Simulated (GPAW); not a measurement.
# Ballistic transport through a Rh chain with an Al atom on top of one atom, from relaxation to T(E)

Aim: the conductance of a Rh chain with an Al atom on top of one atom after relaxation, and whether geometry, basis or functional moves it most.

Calculated with GPAW 26.7.0; GPAW LCAO, PAW setups; relaxation of the junction within the symmetry of its start, lead ends held, in the first sound run; inputs show where later runs differ.

## Step 1: The starting structure

The cell holds 18 atoms: 17 Rh and 1 Al. Its edges and angles: a = 9.000 Å, b = 9.000 Å, c = 39.100 Å, α = 90.0°, β = 90.0°, γ = 90.0°. Regions: left lead, 8 atoms (8 Rh); channel, 2 atoms (1 Rh and 1 Al); right lead, 8 atoms (8 Rh). Vacuum lies along a and b. The structure is stacked along c, and the current runs across the ab planes.

## Step 2: Relaxing the atoms

Transmission follows bond lengths closely, so the atoms between the held lead ends are relaxed first, within whatever symmetry the start has.

File run.py:

```python
import json
from ase import Atoms
from ase.constraints import FixAtoms
from ase.optimize import BFGS
from gpaw import GPAW, FermiDirac

device = Atoms(
    ['Rh', 'Rh', 'Rh', 'Rh', 'Rh', 'Rh', 'Rh', 'Rh', 'Rh', 'Al', 'Rh', 'Rh', 'Rh', 'Rh', 'Rh', 'Rh', 'Rh', 'Rh'],
    positions=[
        [4.50000, 4.50000, 1.15000],
        [4.50000, 4.50000, 3.45000],
        [4.50000, 4.50000, 5.75000],
        [4.50000, 4.50000, 8.05000],
        [4.50000, 4.50000, 10.35000],
        [4.50000, 4.50000, 12.65000],
        [4.50000, 4.50000, 14.95000],
        [4.50000, 4.50000, 17.25000],
        [4.50000, 4.50000, 19.55000],
        [6.68970, 4.50000, 19.55000],
        [4.50000, 4.50000, 21.85000],
        [4.50000, 4.50000, 24.15000],
        [4.50000, 4.50000, 26.45000],
        [4.50000, 4.50000, 28.75000],
        [4.50000, 4.50000, 31.05000],
        [4.50000, 4.50000, 33.35000],
        [4.50000, 4.50000, 35.65000],
        [4.50000, 4.50000, 37.95000]],
    cell=[[9.0, 0.0, 0.0], [0.0, 9.0, 0.0], [0.0, 0.0, 39.1]],
    pbc=True)

device.set_constraint(FixAtoms([0, 1, 2, 3, 4, 5, 6, 11, 12, 13, 14, 15, 16, 17]))
device.calc = GPAW(mode='lcao', basis='dzp', xc='PBE', h=0.18,
                   kpts={'size': (1, 1, 2), 'gamma': True},
                   symmetry={'tolerance': 1e-3, 'extra_ids': [1, 1, 1, 1, 1, 1, 1, 0, 0, 0, 0, 1, 1, 1, 1, 1, 1, 1]},
                   occupations=FermiDirac(0.1), maxiter=250,
                   mixer=dict(beta=0.1, nmaxold=8, weight=100.0),
                   convergence=dict(density=0.0001), txt='relax.txt')
path = []
opt = BFGS(device, maxstep=0.15)
opt.attach(lambda: path.append((device.get_potential_energy(), device.positions.tolist(), device.get_forces().tolist())))
relaxed = bool(opt.run(fmax=0.05, steps=50))
json.dump(dict(relaxed=relaxed, path=path, positions=device.positions.tolist(), moments=device.get_magnetic_moments().tolist(),
               forces=device.get_forces(apply_constraint=False).tolist()), open('result.json', 'w'))
```

On the command line:

```console
OMP_NUM_THREADS=1 OPENBLAS_NUM_THREADS=1 python run.py
```

The log of the run:

```text
Step          Energy          fmax
BFGS:    0      -61.645212        2.316797
BFGS:    1      -61.762340        1.560661
BFGS:    2      -61.866496        0.687270
BFGS:    3      -61.897808        0.682705
BFGS:    4      -61.966990        1.139473
BFGS:    5      -62.077198        1.594838
BFGS:    6      -62.197662        1.828617
BFGS:    7      -62.353888        1.958621
BFGS:    8      -62.654618        1.915994
BFGS:    9      -63.075604        1.128165
BFGS:   10      -63.112516        0.852768
BFGS:   11      -63.134087        0.600824
BFGS:   12      -63.183212        0.520015
BFGS:   13      -63.206180        0.157263
BFGS:   14      -63.207515        0.046250
```

Elapsed: 65 min, on 1 thread of Arm Neoverse V1, shared host; peak memory 2.1 GiB.

The steps of the relaxation:

```csv
step,energy less that of the first step (eV),largest force (eV/Å)
1,0.0000,2.3168
2,-0.1188,1.5607
3,-0.2276,0.6873
4,-0.2627,0.6827
5,-0.3407,1.1395
6,-0.4503,1.5948
7,-0.5548,1.8286
8,-0.6912,1.9586
9,-0.9716,1.9160
10,-1.3833,1.1282
11,-1.4220,0.8528
12,-1.4454,0.6008
13,-1.5006,0.5200
14,-1.5304,0.1573
15,-1.5303,0.0462
```

The atoms that moved most (Å):

```csv
atom,dx,dy,dz,length
Rh9,-0.630,0.000,0.000,0.630
Rh8,0.567,0.000,0.099,0.576
Rh11,0.567,0.000,-0.099,0.576
Al10,-0.441,0.000,0.000,0.441
```

The relaxation lowered the energy of the cell by 1.53 eV (energies extrapolated to zero smearing; the optimiser's log prints free energies). The largest force left on a free atom is 0.046 eV/Å.

## Step 3: GPAW, dzp

Localised orbitals split the wire into layers that couple to their neighbours alone, which is what the Green's function method needs; double zeta with polarisation is the usual level for numbers.

This step: GPAW LCAO, PAW setups; Landauer transmission from Green's functions with principal layers (ASE), zero bias (GPAW 26.7.0).

File run.py:

```python
import json
import numpy as np
from ase import Atoms
from ase.transport.calculators import TransportCalculator
from gpaw import GPAW, FermiDirac
from gpaw.lcao.tools import get_lcao_hamiltonian
from scipy.linalg import eigh

# The junction with lead layers at both ends, along the third cell vector
device = Atoms(
    ['Rh', 'Rh', 'Rh', 'Rh', 'Rh', 'Rh', 'Rh', 'Rh', 'Rh', 'Al', 'Rh', 'Rh', 'Rh', 'Rh', 'Rh', 'Rh', 'Rh', 'Rh'],
    positions=[
        [4.50000, 4.50000, 1.15000],
        [4.50000, 4.50000, 3.45000],
        [4.50000, 4.50000, 5.75000],
        [4.50000, 4.50000, 8.05000],
        [4.50000, 4.50000, 10.35000],
        [4.50000, 4.50000, 12.65000],
        [4.50000, 4.50000, 14.95000],
        [5.06695, 4.50000, 17.34895],
        [3.86999, 4.50000, 19.55000],
        [6.24848, 4.50000, 19.55000],
        [5.06695, 4.50000, 21.75105],
        [4.50000, 4.50000, 24.15000],
        [4.50000, 4.50000, 26.45000],
        [4.50000, 4.50000, 28.75000],
        [4.50000, 4.50000, 31.05000],
        [4.50000, 4.50000, 33.35000],
        [4.50000, 4.50000, 35.65000],
        [4.50000, 4.50000, 37.95000]],
    cell=[[9.0, 0.0, 0.0], [0.0, 9.0, 0.0], [0.0, 0.0, 39.1]],
    pbc=True)

# One principal layer of the lead: the first 5 atoms of the device
lead = Atoms(
    ['Rh', 'Rh', 'Rh', 'Rh', 'Rh'],
    positions=[
        [4.50000, 4.50000, 1.15000],
        [4.50000, 4.50000, 3.45000],
        [4.50000, 4.50000, 5.75000],
        [4.50000, 4.50000, 8.05000],
        [4.50000, 4.50000, 10.35000]],
    cell=[[9.0, 0.0, 0.0], [0.0, 9.0, 0.0], [0.0, 0.0, 11.5]],
    pbc=True)

settings = dict(mode='lcao', basis='dzp', xc='PBE', h=0.2,
                occupations=FermiDirac(0.1), maxiter=250,
                mixer=dict(beta=0.1, nmaxold=8, weight=100.0),
                convergence=dict(density=0.0001))
energies = np.arange(-2, 2 + 1e-9, 0.025)
eta = 0.0001
n1, n2 = 1, 1
# k and -k transmit alike, so half of the mesh across the current serves
mesh = [(i, j) for i in range(n1) for j in range(n2) if (i, j) <= (-i % n1, -j % n2)]
weights = np.array([1 if (i, j) == (-i % n1, -j % n2) else 2 for i, j in mesh]) / (n1 * n2)


def ground_state(atoms, size, txt):
    atoms.calc = GPAW(kpts={'size': size, 'gamma': True}, symmetry={'tolerance': 1e-3}, txt=txt, **settings)
    atoms.get_potential_energy()
    return atoms.calc.get_fermi_level()


def blocks(atoms, fermi, points, nz, cells):
    """H - E_F S and S between cell 0 and the cells above it, at each point across the current."""
    kz = np.arange(nz) / nz
    calc = atoms.calc.fixed_density(kpts=[(*k, z) for k in points for z in kz], symmetry='off', txt=None)
    H, S = get_lcao_hamiltonian(calc)
    H = (H - fermi * S).reshape(len(H), len(points), nz, *S.shape[1:])
    S = S.reshape(H.shape[1:])
    phases = [np.exp(-2j * np.pi * kz * R) / nz for R in cells]
    return [(np.einsum('skzij,z->ksij', H, p), np.einsum('kzij,z->kij', S, p)) for p in phases]


def pair(a, b):
    return np.block([[a, b], [b.T.conj(), a]])


def count_channels(h, s, cells, nk=240):
    """Half the number of times that the lead's bands cross each energy, unfolded to its shortest repeat."""
    b = len(h) // cells
    bands = []
    for k in (np.arange(nk + 1) + 0.5) / nk:
        hk, sk = h[:b, :b].copy(), s[:b, :b].copy()
        for R in range(1, cells):
            phase, block = np.exp(2j * np.pi * k * R), slice(R * b, (R + 1) * b)
            hk += h[:b, block] * phase + (h[:b, block] * phase).T.conj()
            sk += s[:b, block] * phase + (s[:b, block] * phase).T.conj()
        w, u = eigh(sk)
        x = u[:, w > 1e-5] / w[w > 1e-5]**0.5  # drop near-dependent combinations
        bands.append(np.r_[eigh(x.T.conj() @ hk @ x, eigvals_only=True), [1e9] * (w <= 1e-5).sum()])
    below = np.array(bands)[:, :, None] < energies
    return (below[1:] != below[:-1]).sum((0, 1)) / 2


fermi_lead = ground_state(lead, (1, 1, 10), 'lead.txt')
fermi_device = ground_state(device, (1, 1, 2), 'device.txt')
T, channels, eigen, tail, misfit, shifts = [], [], [], 0.0, 0.0, []
for first in range(0, len(mesh), 342):
    points = [(i / n1, j / n2) for i, j in mesh[first:first + 342]]
    (H0k, S0k), (H1k, S1k), (H2k, _) = blocks(lead, fermi_lead, points, 5, range(3))
    [(Hk, Sk)] = blocks(device, fermi_device, points, 2, [0])
    tail = max(tail, abs(H2k).max())
    for H0, S0, H1, S1, H, S in zip(H0k, S0k, H1k, S1k, Hk, Sk):
        n = len(S0)
        # Shift the lead onto the potential of the device's first layer
        shift = ((H[:, 0, 0] - H0[:, 0, 0]) / S0[0, 0]).real.mean()
        shifts.append(shift)
        misfit = max(misfit, abs(H[:, :n, :n] - H0 - shift * S0).max())
        Tk, Ck, Ek = [], [], []
        for s in range(len(H)):
            t = s % len(H0)  # a lead without moments serves both spins
            h1, s1 = pair(H0[t] + shift * S0, H1[t] + shift * S1), pair(S0, S1)
            leads = dict(h1=h1, s1=s1, energies=energies, eta=eta, eta1=eta, eta2=eta)
            calc = TransportCalculator(h=H[s], s=S, eigenchannels=3, **leads)
            Tk.append(calc.get_transmission())
            Ek.append(np.sort(calc.eigenchannels_ne, axis=0)[::-1])
            Ck.append(count_channels(h1, s1, 10))
        T.append(Tk)
        channels.append(Ck)
        eigen.append(Ek)
T, channels = np.array(T), np.array(channels)
mean, open_channels = np.einsum('kse,k->se', T, weights), np.einsum('kse,k->se', channels, weights)

print(f'basis functions: device {len(S)}, principal layer {n}')
print(f'Fermi level: lead {fermi_lead:.4f} eV, device {fermi_device:.4f} eV; lead shifted by {np.mean(shifts):.4f} eV')
print(f'largest coupling past the next layer {tail:.2e} eV, largest misfit of the first layer {misfit:.3f} eV')
print('  E-E_F (eV)   ' + 'T (one spin)  channels')
for e, t, c in zip(energies, mean.T, open_channels.T):
    print(f'{e:10.3f}  ', *[f'{x:11.4e}' for x in t], *[f'{x:9.4f}' for x in c])

kT = 8.617333e-5 * 300
fine = np.linspace(energies[0], energies[-1], 4001)
both = np.exp(np.interp(fine, energies, np.log(np.maximum(mean.sum(0) * 2 / len(mean), 1e-30))))
fermi = lambda mu: 1 / (1 + np.exp(np.clip((fine - mu) / kT, -200, 200)))
slope = fermi(0) * (1 - fermi(0)) / kT
G = np.trapezoid(both * slope, fine) / 2
seebeck = -np.trapezoid(both * slope * fine, fine) / (2 * G * 300) * 1e6
print(f'conductance at 300 K: {G:.5g} G0 a cell; thermopower {seebeck:.4g} uV/K')
bias = [0.1, 0.2, 0.5, 1.0, 1.5, 2.0]
current = [38.74 * np.trapezoid(both * (fermi(V / 2) - fermi(-V / 2)), fine) for V in bias]
for V, I in zip(bias, current):
    print(f'current from the zero-bias T(E) at {V} V: {I:.5g} uA')
zero = abs(energies).argmin()
json.dump(dict(energies=energies.tolist(), T=mean.tolist(), channels=open_channels.tolist(), G=G, seebeck=seebeck,
               bias=bias, current=current, tail=tail, misfit=misfit, shift=np.mean(shifts), n_device=len(S), n_lead=n,
               fermi=[fermi_lead, fermi_device], energy=device.get_potential_energy(),
               moments=device.get_magnetic_moments().tolist(), mesh=mesh, weights=weights.tolist(),
               T_k=T[:, :, zero].tolist(), eigen=np.array(eigen[0]).tolist()), open('result.json', 'w'))
```

The log of the run:

```text
basis functions: device 472, principal layer 135
Fermi level: lead -3.7264 eV, device -3.5828 eV; lead shifted by 0.0016 eV
largest coupling past the next layer 2.07e-04 eV, largest misfit of the first layer 0.056 eV
  E-E_F (eV)   T (one spin)  [channel counts left out]
    -2.000    1.8726e+00
    -1.975    1.9347e+00
    -1.950    1.9814e+00
    -1.925    2.0090e+00
    -1.900    2.0156e+00
    -1.875    2.0015e+00
    -1.850    1.9690e+00
    -1.825    1.9223e+00
    -1.800    1.8663e+00
    -1.775    1.8056e+00
    -1.750    1.7441e+00
    -1.725    1.6848e+00
    -1.700    1.6295e+00
    -1.675    1.5793e+00
    -1.650    1.5347e+00
    -1.625    1.4955e+00
[...]
1.825    7.4013e-01
     1.850    7.3285e-01
     1.875    7.2522e-01
     1.900    7.1722e-01
     1.925    7.0886e-01
     1.950    7.0011e-01
     1.975    6.9099e-01
     2.000    6.8146e-01
conductance at 300 K: 2.3469 G0 a cell; thermopower -3.319 uV/K
current from the zero-bias T(E) at 0.1 V: 18.369 uA
current from the zero-bias T(E) at 0.2 V: 37.521 uA
current from the zero-bias T(E) at 0.5 V: 95.833 uA
current from the zero-bias T(E) at 1.0 V: 185.54 uA
current from the zero-bias T(E) at 1.5 V: 268.72 uA
current from the zero-bias T(E) at 2.0 V: 346.71 uA
```

Elapsed: 7.7 min, on 1 thread; peak memory 1.6 GiB.

This step gave:

| Item | Value |
| --- | --- |
| conductance | 2.347 G₀ |
| largest coupling past the next principal layer | 2.07e-4 eV |
| largest misfit of the first principal layer | 0.05572 eV |
| shift that aligns the lead | 0.001622 eV |
| basis functions of the junction | 472 |
| basis functions of a principal layer | 135 |
| transmission at the Fermi level (one spin) | 2.344 |

One spin. Table of transmission, zone mean by energy, zero at the Fermi level:

```csv
energy (eV),"transmission, zone mean"
-2.000,1.87
-1.900,2.02
-1.800,1.87
-1.600,1.46
-1.400,1.34
-1.200,1.40
-1.000,1.65
-0.800,3.06
-0.600,2.55
-0.400,2.79
-0.225,2.99
-0.200,2.97
0.000,2.34
0.050,2.56
0.200,2.04
0.400,1.78
0.600,1.67
0.800,1.48
1.000,1.15
1.200,0.773
1.400,0.802
1.600,0.790
1.800,0.747
2.000,0.681
```

Not self-consistent under bias; the bias window is split evenly. Table of current through one cell, from the zero-bias transmission by bias:

```csv
bias (V),"current through one cell, from the zero-bias transmission (μA)"
0.100,18.4
0.200,37.5
0.500,95.8
1.000,186
1.500,269
2.000,347
```

Table of transmission of the three most open eigenchannels by energy, zero at the Fermi level:

```csv
energy (eV),channel 1,channel 2,channel 3
-2.000,0.928,0.927,0.0170
-1.900,0.991,0.971,0.0542
-1.800,0.997,0.782,0.0866
-1.700,0.997,0.515,0.118
-1.600,0.987,0.322,0.153
-1.500,0.976,0.202,0.196
-1.400,0.967,0.248,0.127
-1.300,0.964,0.312,0.0774
-1.200,0.968,0.393,0.0426
-1.100,0.986,0.423,0.0187
-1.000,0.993,0.486,0.103
-0.900,0.984,0.751,0.509
-0.800,0.906,0.792,0.528
-0.700,0.928,0.855,0.471
-0.600,0.900,0.896,0.512
-0.500,0.933,0.920,0.619
-0.400,0.973,0.931,0.752
-0.300,0.994,0.945,0.847
-0.200,0.986,0.913,0.887
-0.100,0.884,0.850,0.760
0.000,0.970,0.733,0.638
0.100,0.881,0.870,0.705
0.200,0.823,0.772,0.438
0.300,0.832,0.774,0.250
0.400,0.886,0.722,0.169
0.500,0.929,0.668,0.128
0.600,0.958,0.605,0.102
0.700,0.973,0.531,0.0826
0.800,0.976,0.442,0.0653
0.900,0.968,0.324,0.0463
1.000,0.950,0.179,0.0227
1.100,0.705,4.6e-6,3.4e-8
1.200,0.773,4.6e-6,1.2e-10
1.300,0.799,4.6e-6,7.0e-12
1.400,0.802,4.7e-6,1.1e-12
1.500,0.802,4.7e-6,1.1e-12
1.600,0.790,4.7e-6,1.1e-12
1.700,0.771,4.8e-6,1.1e-12
1.800,0.747,4.8e-6,1.1e-12
1.900,0.717,4.8e-6,1.1e-12
2.000,0.681,4.8e-6,2.1e-11
```

Couplings past the next layer reach 2.1e-4 eV, small enough to drop; the matrix elements of the cell's first layer differ from the bulk lead's by up to 0.056 eV. That layer keeps its own values in the calculation, and only beyond it is the lead taken as perfect. The Fermi levels of lead and junction count from different zeros of potential, one for each periodic cell; with both set to zero, the small remaining shift is what aligns them. By hand: G = 2.347 × 77.48 μS = 182 μS, a resistance of 5.50 kΩ; at 0.1 V a linear junction would pass 18.2 μA, and the integral over the bias window gives 18.4 μA.

## Step 4: GPAW, szp: basis = "szp(dzp)"

One radial function a shell plus polarisation makes the matrices smaller; the question is what that costs.

Edit run.py of step 3 so:

```diff
@@ -45,3 +45,3 @@
 
-settings = dict(mode='lcao', basis='dzp', xc='PBE', h=0.2,
+settings = dict(mode='lcao', basis='szp(dzp)', xc='PBE', h=0.2,
                 occupations=FermiDirac(0.1), maxiter=250,
```

The log of the run:

```text
basis functions: device 264, principal layer 75
Fermi level: lead -3.6290 eV, device -3.4963 eV; lead shifted by 0.0012 eV
largest coupling past the next layer 2.08e-04 eV, largest misfit of the first layer 0.055 eV
  E-E_F (eV)   T (one spin)  [channel counts left out]
    -2.000    1.9206e+00
    -1.975    1.9664e+00
    -1.950    1.9942e+00
    -1.925    2.0018e+00
    -1.900    1.9894e+00
    -1.875    1.9593e+00
    -1.850    1.9152e+00
    -1.825    1.8618e+00
    -1.800    1.8035e+00
    -1.775    1.7440e+00
    -1.750    1.6861e+00
    -1.725    1.6318e+00
    -1.700    1.5820e+00
    -1.675    1.5373e+00
    -1.650    1.4978e+00
    -1.625    1.4635e+00
[...]
1.825    7.2812e-01
     1.850    7.1997e-01
     1.875    7.1145e-01
     1.900    7.0256e-01
     1.925    6.9327e-01
     1.950    6.8359e-01
     1.975    6.7351e-01
     2.000    6.6301e-01
conductance at 300 K: 2.3437 G0 a cell; thermopower -1.715 uV/K
current from the zero-bias T(E) at 0.1 V: 18.409 uA
current from the zero-bias T(E) at 0.2 V: 37.79 uA
current from the zero-bias T(E) at 0.5 V: 96.659 uA
current from the zero-bias T(E) at 1.0 V: 185.98 uA
current from the zero-bias T(E) at 1.5 V: 268.22 uA
current from the zero-bias T(E) at 2.0 V: 344.96 uA
```

Wall time 4.6 min (1 thread); peak memory 1.5 GiB.

Numbers from this step:

- conductance: 2.344 G₀
- largest coupling past the next principal layer: 2.08e-4 eV
- largest misfit of the first principal layer: 0.05547 eV
- shift that aligns the lead: 0.001241 eV
- basis functions of the junction: 264
- basis functions of a principal layer: 75
- transmission at the Fermi level (one spin): 2.308

One spin. Table of transmission, zone mean by energy, zero at the Fermi level:

energy (eV), transmission, zone mean and a bar from the least value:
```
   -2.000       1.92 ################
   -1.925       2.00 #################
   -1.800       1.80 ##############
   -1.600       1.43 ##########
   -1.400       1.33 ########
   -1.200       1.38 #########
   -1.000       1.59 ###########
   -0.800       3.08 ##############################
   -0.600       2.49 #######################
   -0.400       2.77 ##########################
   -0.225       3.01 #############################
   -0.200       3.01 #############################
    0.000       2.31 ####################
    0.075       2.56 ########################
    0.200       2.04 #################
    0.400       1.77 ##############
    0.600       1.65 ############
    0.800       1.47 ##########
    1.000       1.12 ######
    1.200       0.78 #
    1.400       0.81 ##
    1.600       0.78 ##
    1.800       0.74 #
    2.000       0.66
```

Not self-consistent under bias; the bias window is split evenly. Current through one cell, from the zero-bias transmission against bias:

```csv
bias (V),"current through one cell, from the zero-bias transmission (μA)"
0.100,18.4
0.200,37.8
0.500,96.7
1.000,186
1.500,268
2.000,345
```

Table of transmission of the three most open eigenchannels by energy, zero at the Fermi level:

```csv
energy (eV),channel 1,channel 2,channel 3
-2.000,0.964,0.945,0.0115
-1.900,0.990,0.953,0.0460
-1.800,0.999,0.726,0.0785
-1.700,0.993,0.479,0.110
-1.600,0.980,0.307,0.146
-1.500,0.967,0.201,0.189
-1.400,0.957,0.243,0.133
-1.300,0.953,0.306,0.0868
-1.200,0.957,0.374,0.0524
-1.100,0.973,0.412,0.0267
-1.000,0.998,0.473,0.0649
-0.900,0.988,0.866,0.498
-0.800,0.883,0.777,0.575
-0.700,0.893,0.842,0.472
-0.600,0.889,0.862,0.496
-0.500,0.918,0.914,0.596
-0.400,0.968,0.934,0.734
-0.300,0.994,0.950,0.840
-0.200,0.991,0.927,0.886
-0.100,0.888,0.874,0.775
0.000,0.978,0.686,0.641
0.100,0.900,0.868,0.707
0.200,0.820,0.772,0.446
0.300,0.833,0.769,0.252
0.400,0.886,0.715,0.170
0.500,0.929,0.658,0.128
0.600,0.958,0.594,0.101
0.700,0.973,0.519,0.0821
0.800,0.975,0.429,0.0643
0.900,0.975,0.304,0.0444
1.000,0.942,0.158,0.0194
1.100,0.725,3.9e-7,8.8e-9
1.200,0.783,3.9e-7,6.8e-11
1.300,0.804,3.9e-7,4.6e-12
1.400,0.807,3.9e-7,0
1.500,0.800,4.0e-7,0
1.600,0.785,4.0e-7,0
1.700,0.763,4.0e-7,0
1.800,0.736,4.0e-7,0
1.900,0.703,4.0e-7,0
2.000,0.663,4.1e-7,0
```

The conductance equals that of the dzp run to 0.2 %.

[end of part 1 of 3]

[Logs are printed without paths, hosts, clocks, repeated set-up lines and the standing remarks that a program may print on its own settings, such as how far it seeks lower states.]

[Hosts, paths, dates, database ids (printed as entryN), source tags and the programs' standing remarks are cut or masked in the printed files.]
